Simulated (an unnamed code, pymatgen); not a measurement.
**Powder indexing, worked**

A single-phase powder gives the lines below with neutrons of λ = 1.622 Å. Its formula is Mg2ScGeP.

The pattern is calculated, not measured: kinematic powder neutron diffraction, constant wavelength, bound coherent scattering lengths of natural elements, Lorentz factor 1/(sin² θ cos θ), nuclear scattering alone (pymatgen; no thermal factor). Listed are lines of intensity 1 or more between 10° and 70°.

```tsv
2θ (°)	I
15.785	6.5
24.496	1.3
31.879	7.0
32.983	18.5
33.429	47.9
36.762	100.0
46.528	9.5
46.864	57.6
47.339	58.1
48.653	1.5
50.211	3.0
58.208	9.8
59.187	35.8
60.036	10.3
62.775	13.5
66.630	10.3
68.814	63.5
69.186	32.3
```

Q: What are the crystal system, the lattice parameters and the possible space groups?

A cell with tetragonal axes accounts for every line: 1/d² = (h² + k²)/a² + l²/c². Least squares over the listed lines gives 1/a² = 0.061260 and 1/c² = 0.007167 Å⁻².

```
2θ (°)  1/d² obs  hkl  1/d² calc
15.785   0.02867  002    0.02867
24.496   0.06843  101    0.06843
31.879   0.11466  004    0.11466
32.983   0.12252  110    0.12252
33.429   0.12576  103    0.12576
36.762   0.15118  112    0.15119
46.528   0.23718  114    0.23718
46.864   0.24043  105    0.24042
47.339   0.24504  200    0.24504
48.653   0.25800  006    0.25800
50.211   0.27370  202    0.27370
58.208   0.35970  204    0.35970
59.187   0.37080  213    0.37080
60.036   0.38051  116    0.38051
62.775   0.41242  107    0.41242
66.630   0.45865  008    0.45866
68.814   0.48547  215    0.48546
69.186   0.49007  220    0.49008
```

Cell: a = 4.0403 Å, c = 11.8126 Å; volume 192.8 Å³.

All indices obey h+k+l=2n, so the lattice is body-centred (I). The space group sets no further condition on zones or rows. Absences alone leave I4, I-4, I4/m, I422, I4mm, I-4m2, I-42m and I4/mmm; intensities must choose among them.

In the model, 2 formula units of Mg2ScGeP fill the cell, 19.3 Å³ a site, density 3.40 g/cm³.

The pattern was computed from this structure, Mg2ScGeP, I4mm (no. 107):

| site | atom | x | y | z |
| --- | --- | --- | --- | --- |
| 2a | Ge | 0 | 0 | 0.4003 |
| 2a | Sc | 1/2 | 1/2 | 0.4962 |
| 2a | P | 1/2 | 1/2 | 0.1070 |
| 4b | Mg | 1/2 | 0 | 0.2483 |

A made-up structure: cell and coordinates come from a PBE relaxation of a made-up starting structure.

What the underlying runs cost (Mg2ScGeP), all on 4 threads of Arm Neoverse V1, shared host:

| program | run | level | atoms | k-mesh | cutoff | wall time |
| --- | --- | --- | --- | --- | --- | --- |
| pymatgen | neutron powder pattern | – | – | – | – | 1.5 s |
| unnamed code | cell relaxation | PBE | 5 | 9×9×9 | 420 eV | 55 s |

[Logs are printed without paths, hosts, clocks, repeated set-up lines and the standing remarks that a program may print on its own settings, such as how far it seeks lower states.]

[A formula made up here can match a known compound.]
